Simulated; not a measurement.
The system is (SrO)2(LiCl)2 [001] superlattice, started as rocksalt type, space group P4/nmm.

```
Cl Li O Sr
1.0
     2.50230    2.50230    0.00000
    -2.50230    2.50230    0.00000
     0.00000    0.00000   10.31717
Cl Li O Sr
2 2 2 2
Cartesian
  0.0000 2.5023 5.2779
  0.0000 0.0000 7.6185
  0.0000 0.0000 4.7349
  0.0000 2.5023 8.1616
  0.0000 2.5023 -0.0144
  0.0000 0.0000 2.5937
  0.0000 0.0000 0.0522
  0.0000 2.5023 2.5271
```

Level of theory: DFT LDA, scalar-relativistic, plane waves, PAW. Run with cutoff 420 eV, 8×8×2 k-mesh, fixed occupations. The starting cell was built on a prototype and not taken from a measurement, so the phase need not exist.

**Question.** What does the calculation give for the static dielectric tensor (ions relaxed, fixed cell)?

With one main axis (tetragonal system), two principal values must be equal and the third, along that axis, is free. Polar modes add to the electronic screening, so the static value lies above ε∞ (3.50 on average), here by 15.47. The principal values of the static dielectric tensor (ions relaxed, fixed cell) are 17.62, 17.62 and 21.68.

Static dielectric tensor (ions relaxed, fixed cell):

```
17.62  0.00  0.00
 0.00 17.62  0.00
 0.00  0.00 21.68
```

The run (DFPT phonons and Raman tensors, LDA, SrLiClO, 8 atoms, k-mesh 8×8×2, cutoff 420 eV) took 33 s on 8 threads of AMD EPYC 9R45 (Zen 5), shared host.

[Logs are printed without paths, hosts, clocks, repeated set-up lines and the standing remarks that a program may print on its own settings, such as how far it seeks lower states.]

[Hosts, paths, dates, database ids (printed as entryN), source tags and the programs' standing remarks are cut or masked in the printed files.]
